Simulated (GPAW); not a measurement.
**Al K ELNES/XANES of AlNi (Pm-3m) from DFT**

Aim: the dependence of the Al K near-edge features of AlNi (Pm-3m) on volume.

Method: X-ray absorption from dipole matrix elements to empty bands, plane-wave PAW PBE, in GPAW 26.7.0.

The database entry behind the starting cell differs from later determinations by our own check (about 0.2 % short), so it need not match the best structure at ambient conditions.

### Step 1. Set-up

The structure is cubic, space group Pm-3m (No. 221). Conventional cell: a = 2.881 Å, b = 2.881 Å, c = 2.881 Å, α = 90.00°, β = 90.00°, γ = 90.00°. Ni has 8 Al at 2.50 Å nearest. Al has 8 Ni at 2.50 Å nearest. Farther neighbours are not listed.

Coordinates:

```xyz
2
Lattice="2.8810 0.0000 0.0000 0.0000 2.8810 0.0000 0.0000 0.0000 2.8810" Properties=species:S:1:pos:R:3 pbc="T T T"
Ni    1.4405    1.4405    1.4405
Al    0.0000    0.0000    0.0000
```

### Step 2. The field without a hole

A plain self-consistent run shows whether there is a gap and which moments survive; both decide the set-up of the core-hole run.

Input file scf.py:

```python
import numpy as np
from ase import Atoms
from ase.parallel import parprint, paropen
from gpaw import GPAW, PW, FermiDirac, Mixer, MixerDif, setup_paths
from gpaw.test import gen
setup_paths.insert(0, '.')
gen('Al', name='nch1s', xcname='PBE', corehole=(1, 0, 0), write_xml=True)
from gpaw.mpi import world
world.barrier()

atoms = Atoms('NiAl',
    cell=[[2.881, 0, 0],
     [0, 2.881, 0],
     [0, 0, 2.881]],
    scaled_positions=[[0.5, 0.5, 0.5],
     [0, 0, 0]],
    magmoms=[2.0, 0.0],
    pbc=True)
atoms.calc = calc = GPAW(legacy_gpaw=True, mode=PW(430, force_complex_dtype=True), xc='PBE', setups={1: 'nch1s'},
    kpts={'size': (9, 9, 9), 'gamma': True}, occupations=FermiDirac(0.05),
    charge=0, mixer=MixerDif(0.05, 8, 50), maxiter=150,
    convergence={'density': 0.0001, 'eigenstates': 1e-6}, txt='scf.txt')
energy = atoms.get_potential_energy() + calc.get_reference_energy()
ef = calc.get_fermi_level()
out = dict(energy=energy, fermi=ef, forces=atoms.get_forces().tolist(), magmoms=atoms.get_magnetic_moments().tolist())
parprint(f'all-electron energy {energy:.4f} eV, Fermi level {ef:.4f} eV')
ev = np.array([[calc.get_eigenvalues(k, s) for k in range(len(calc.get_ibz_k_points()))] for s in range(calc.get_number_of_spins())])
out['homo'], out['lumo'], out['counts'] = ev[ev < ef].max(), ev[ev > ef].min(), sorted(set((ev < ef).sum((0, 2)).tolist()))
out['filled'] = (ev[:, 0] < ef).sum(1).tolist()
import json
with paropen('out.json', 'w') as f:
    json.dump(out, f)
```

Started as:

```bash
> OMP_NUM_THREADS=1 mpirun -n 4 gpaw python scf.py
```

Numbers of over 12 decimals in the logs are rounded to 6 here.

The log of the run:

```text
Input parameters:
  convergence: {density: 0.0001,
                eigenstates: 1e-06}
  kpts: {gamma: True,
         size: (9, 9, 9)}
  maxiter: 150
  mixer: {backend: pulay,
          beta: 0.05,
          method: difference,
          nmaxold: 8,
          weight: 50}
  mode: {ecut: 430.0,
         force_complex_dtype: True,
         name: pw}
  occupations: {fixmagmom: False,
                name: fermi-dirac,
                width: 0.05}
  setups: {1: nch1s}
  xc: PBE

Initialize ...

[... PAW data sets ...]

Reference energy: -47971.421927  # eV

Spin-polarized calculation.
Initial magnetic moment: 2.000000

[... convergence settings ...]
Symmetries present (total): 48
  [... symmetry matrices ...]

729 k-points: 9 x 9 x 9 Monkhorst-Pack grid
35 k-points in the irreducible part of the Brillouin zone
       k-points in crystal coordinates                weights
   0:     0.00000000    0.00000000    0.00000000          1/729
   1:     0.11111111    0.00000000    0.00000000          6/729
   2:     0.11111111    0.11111111    0.00000000         12/729
   3:     0.11111111    0.11111111    0.11111111          8/729
   4:     0.22222222    0.00000000    0.00000000          6/729
   5:     0.22222222    0.11111111    0.00000000         24/729
   6:     0.22222222    0.11111111    0.11111111         24/729
   7:     0.22222222    0.22222222    0.00000000         12/729
   8:     0.22222222    0.22222222    0.11111111         24/729
   9:     0.22222222    0.22222222    0.22222222          8/729
          ...
  34:     0.44444444    0.44444444    0.44444444          8/729

Wave functions: Plane wave expansion
  Cutoff energy: 430.000 eV
  Number of coefficients (min, max): 461, 494
  Pulay-stress correction: 0.000000 eV/Ang^3 (de/decut=0.000000)
  Using FFTW library
  Wavefunction extrapolation:
    Improved wavefunction reuse through dual PAW basis

Occupation numbers: Fermi-Dirac:
  width: 0.0500  # eV

Eigensolver
   Davidson(niter=2)

Densities:
  Coarse grid: 14*14*14 grid
  Fine grid: 28*28*28 grid
  Total Charge: 0.000000

Density mixing:
  Method: difference
  Backend: pulay
  Linear mixing parameter: 0.05
  old densities: 8
  Width of damping distribution: 1.1
  Damping of long wavelength oscillations: 50

[... Hamiltonian set-up ...]
Number of atoms: 2
Number of atomic orbitals: 16
Number of bands in calculation: 16
Number of valence electrons: 19
Bands to converge: occupied

... initialized

Initializing position-dependent things.

Density initialized from atomic densities
Creating initial wave functions:
  16 bands from LCAO basis set

Positions:
   0 Ni     1.440500    1.440500    1.440500    ( 0.0000,  0.0000,  2.0000)
   1 Al     0.000000    0.000000    0.000000    ( 0.0000,  0.0000,  0.0000)

Unit cell:
           periodic     x           y           z      points  spacing
  1. axis:    yes    2.881000    0.000000    0.000000    14     0.2058
  2. axis:    yes    0.000000    2.881000    0.000000    14     0.2058
  3. axis:    yes    0.000000    0.000000    2.881000    14     0.2058

  Lengths:   2.881000   2.881000   2.881000
  Angles:   90.000000  90.000000  90.000000

Effective grid spacing dv^(1/3) = 0.2058

iter:   1   -11.798697                   +2.0046
iter:   2   -12.240186   -0.57  -1.48    +0.8691
iter:   3   -12.285200   -1.20  -1.52    +0.1751
iter:   4   -12.333847   -1.96  -1.56    +0.1396
iter:   5   -12.303062   -1.97  -1.72    +0.0568
iter:   6   -12.302460   -3.66  -2.26    +0.0114
iter:   7   -12.304839c  -3.66  -2.17    +0.0017
iter:   8   -12.304738c  -4.63  -3.10    -0.0009
iter:   9   -12.304767c  -6.16c -3.54    -0.0002
iter:  10   -12.304708c  -5.50  -3.29    +0.0003
iter:  11   -12.304708c  -8.23c -4.32c   +0.0002

Converged after 11 iterations.

Dipole moment: (-0.000000, -0.000000, -0.000000) |e|*Ang

Total magnetic moment: (0.000000, 0.000000, 0.000226)
Local magnetic moments:
   0 Ni ( 0.000000,  0.000000,  0.000262)
   1 Al ( 0.000000,  0.000000,  0.000008)

Energy contributions relative to reference atoms: (reference = -47971.421927)

Kinetic:        +12.807249
Potential:       -8.024638
External:        +0.000000
XC:             -17.194865
Entropy (-ST):   -0.006513
Local:           +0.110803
SIC:             +0.000000
--------------------------
Free energy:    -12.307965
Extrapolated:   -12.304708

Spin contamination: 0.000051 electrons
Showing only first 2 kpts
                      Up                     Down
 Kpt  Band  Eigenvalues  Occupancy  Eigenvalues  Occupancy
  0     7      7.52326    1.00000      7.52345    1.00000
  0     8      7.52326    1.00000      7.52345    1.00000
  0     9     14.50209    0.00000     14.50209    0.00000
  0    10     14.50209    0.00000     14.50209    0.00000

  1     7      7.42436    1.00000      7.42456    1.00000
  1     8      7.53353    1.00000      7.53373    1.00000
  1     9     12.67410    0.00000     12.67416    0.00000
  1    10     14.80411    0.00000     14.80411    0.00000

Fermi level: 9.06799

No gap
No difference between direct/indirect transitions

Forces in eV/Ang:
  0 Ni   -0.00000    0.00000    0.00000
  1 Al   -0.00000    0.00000    0.00000
Scalar-relativistic atomic PBE calculation for Al (Aluminium, Z=13)
Core hole in 1s state (1s occupation: 2.0)
450 radial gridpoints.
|------------------------------------------------|
|------------------------------------------------|
[... the atom generator's iteration count ...]

Energy contributions:
-------------------------
Kinetic:     +243.092050
XC:           -18.430760
Potential:   -467.332630
-------------------------
Total:       -242.671339

state      eigenvalue         ekin         rmax
-----------------------------------------------
1s^2.0 :   -55.527259    79.629143        0.078
2s^2.0 :    -3.974690    10.786763        0.497
2p^6.0 :    -2.559317     9.907530        0.429
3s^2.0 :    -0.284901     1.088737        2.087
3p^1.0 :    -0.099662     0.637585        2.639
-----------------------------------------------
(units: Bohr and Hartree)

Generating PAW setup
Kinetic energy of the core from tauc = 240.725374
Cutoffs:
rc(s)=2.050
rc(p)=2.050
rc(d)=2.050
rc(vbar)=1.845
rc(comp)=2.050
rc(nct)=2.050

Kinetic energy of the core states: 240.276991
Charge: 0.0
Core electrons: 10.0
Valence electrons: 3.0
Pseudo-core charge: 0.382292
Shape function alpha=2.380
Pseudo-electron charge 3.476789
state    eigenvalue         norm
--------------------------------
3s(2) :    -0.284901     1.047805
*s    :     0.715099
3p(1) :    -0.099662     0.998886
*p    :     0.900338
*d    :     0.000000
--------------------------------

Diagonalizing with gridspacing h=0.050

state   all-electron     PAW
-------------------------------
3s:      -0.284901    -0.284982
3p:      -0.099662    -0.099717
*d:                    0.026616
*f:                    0.063447
-------------------------------
all-electron energy -47983.7266 eV, Fermi level 9.0680 eV
```

Elapsed: 4.3 s, on 4 MPI ranks of Arm Neoverse V2, shared host; peak memory 0.17 GiB; 17 s of CPU time.

The mesh shows no gap, so the system is treated as a metal and the core electron is put at the Fermi level (neutral cell).

### Step 3. Reference energy of the supercell

The photon energy needs a difference of total energies, so the cell and mesh of the coming hole run are first run without a hole.

scf.py, as its differences from that of step 2:

```diff
@@ -10,12 +10,26 @@
 
-atoms = Atoms('NiAl',
-    cell=[[2.881, 0, 0],
-     [0, 2.881, 0],
-     [0, 0, 2.881]],
-    scaled_positions=[[0.5, 0.5, 0.5],
-     [0, 0, 0]],
-    magmoms=[2.0, 0.0],
+atoms = Atoms('Ni8Al8',
+    cell=[[5.762, 0, 0],
+     [0, 5.762, 0],
+     [0, 0, 5.762]],
+    scaled_positions=[[0.25, 0.25, 0.25],
+     [0.25, 0.25, 0.75],
+     [0.25, 0.75, 0.25],
+     [0.75, 0.25, 0.25],
+     [0.25, 0.75, 0.75],
+     [0.75, 0.25, 0.75],
+     [0.75, 0.75, 0.25],
+     [0.75, 0.75, 0.75],
+     [0, 0, 0],
+     [0, 0, 0.5],
+     [0, 0.5, 0],
+     [0.5, 0, 0],
+     [0, 0.5, 0.5],
+     [0.5, 0, 0.5],
+     [0.5, 0.5, 0],
+     [0.5, 0.5, 0.5]],
+    magmoms=[2.0, 2.0, 2.0, 2.0, 2.0, 2.0, 2.0, 2.0, 0.0, 0.0, 0.0, 0.0, 0.0, 0.0, 0.0, 0.0],
     pbc=True)
-atoms.calc = calc = GPAW(legacy_gpaw=True, mode=PW(430, force_complex_dtype=True), xc='PBE', setups={1: 'nch1s'},
-    kpts={'size': (9, 9, 9), 'gamma': True}, occupations=FermiDirac(0.05),
+atoms.calc = calc = GPAW(legacy_gpaw=True, mode=PW(430, force_complex_dtype=True), xc='PBE', setups={8: 'nch1s'},
+    kpts={'size': (4, 4, 4), 'gamma': True}, occupations=FermiDirac(0.1),
     charge=0, mixer=MixerDif(0.05, 8, 50), maxiter=150,
```

The log of the run:

```text
Input parameters:
  convergence: {density: 0.0001,
                eigenstates: 1e-06}
  kpts: {gamma: True,
         size: (4, 4, 4)}
  maxiter: 150
  mixer: {backend: pulay,
          beta: 0.05,
          method: difference,
          nmaxold: 8,
          weight: 50}
  mode: {ecut: 430.0,
         force_complex_dtype: True,
         name: pw}
  occupations: {fixmagmom: False,
                name: fermi-dirac,
[...]
3s(2) :    -0.284901     1.047805
*s    :     0.715099
3p(1) :    -0.099662     0.998886
*p    :     0.900338
*d    :     0.000000
--------------------------------

Diagonalizing with gridspacing h=0.050

state   all-electron     PAW
-------------------------------
3s:      -0.284901    -0.284982
3p:      -0.099662    -0.099717
*d:                    0.026616
*f:                    0.063447
-------------------------------
all-electron energy -383869.8086 eV, Fermi level 9.0103 eV
[key lines of the parts left out:]
Converged after 15 iterations.
Dipole moment: (0.000000, 0.000000, 0.000000) |e|*Ang
Free energy:    -98.571900
Fermi level: 9.01029
```

Elapsed: 64 s, on 4 MPI ranks; peak memory 0.32 GiB.

Reference energy: -383869.809 eV with the cores included.

(Continued in part 2 of 3.)

[Banner, clock and machine lines of the logs are left out without a mark of their own.]

[Logs are printed without paths, hosts, clocks, repeated set-up lines and the standing remarks that a program may print on its own settings, such as how far it seeks lower states.]

[Hosts, paths, dates, database ids (printed as entryN), source tags and the programs' standing remarks are cut or masked in the printed files.]

[Lists of maxima count a maximum above −3 eV only where it reaches 4 % of the highest in the window and stands out from its surroundings by 2 % of it (1.5 % where it reaches 55 %); shoulders and weaker maxima are passed over, and of the rest the first, up to two pre-edge ones and the few strongest are named.]
